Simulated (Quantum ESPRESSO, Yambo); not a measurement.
Planning a run of Quantum ESPRESSO 7.5 on InS (GaSe-type monolayer). The input:

```
&control
  calculation = 'nscf'
  prefix = 'x'
  outdir = 'o'
  pseudo_dir = 'pseudo'
/
&system
  ibrav = 0
  nat = 4
  ntyp = 2
  ecutwfc = 80.0
  nbnd = 328
  force_symmorphic = .true.
  noncolin = .true.
  lspinorb = .true.
/
&electrons
  conv_thr = 1e-9
  electron_maxstep = 80
  diago_full_acc = .true.
  diago_thr_init = 5e-6
/
ATOMIC_SPECIES
  In 114.82 In.upf
  S 32.06 S.upf
CELL_PARAMETERS angstrom
  3.9239530144 -0.0000000001 0.0000000000
  -1.9619765071 3.3982429937 0.0000000000
  0.0000000000 0.0000000000 19.0000000000
ATOMIC_POSITIONS crystal
  In 0.3333333333 0.6666666667 0.5743625207
  In 0.3333333333 0.6666666667 0.4256374793
  S 0.6666666667 0.3333333333 0.6362320858
  S 0.6666666667 0.3333333333 0.3637679142
K_POINTS automatic
  6 6 1 0 0 0
```

```sh
OMP_NUM_THREADS=1 mpirun -n 4 pw.x -nk 4 -in pw.in > pw.out
```

Estimate wall time and host memory on 4 MPI ranks of Arm Neoverse V1, shared host.

It took 9.3 min; on shared hardware allow 4.6 min to 19 min. Peak host memory was 4.9 GiB.

[Paths, hosts, dates, memory and timing lines, banners, echoed tables and standing remarks are left out of the program output.]

[Logs are printed without paths, hosts, clocks, repeated set-up lines and the standing remarks that a program may print on its own settings, such as how far it seeks lower states.]

[Runs of the session that timed out or met a known fault of the program may be left out.]

[Hosts, paths, dates, database ids (printed as entryN), source tags and the programs' standing remarks are cut or masked in the printed files.]
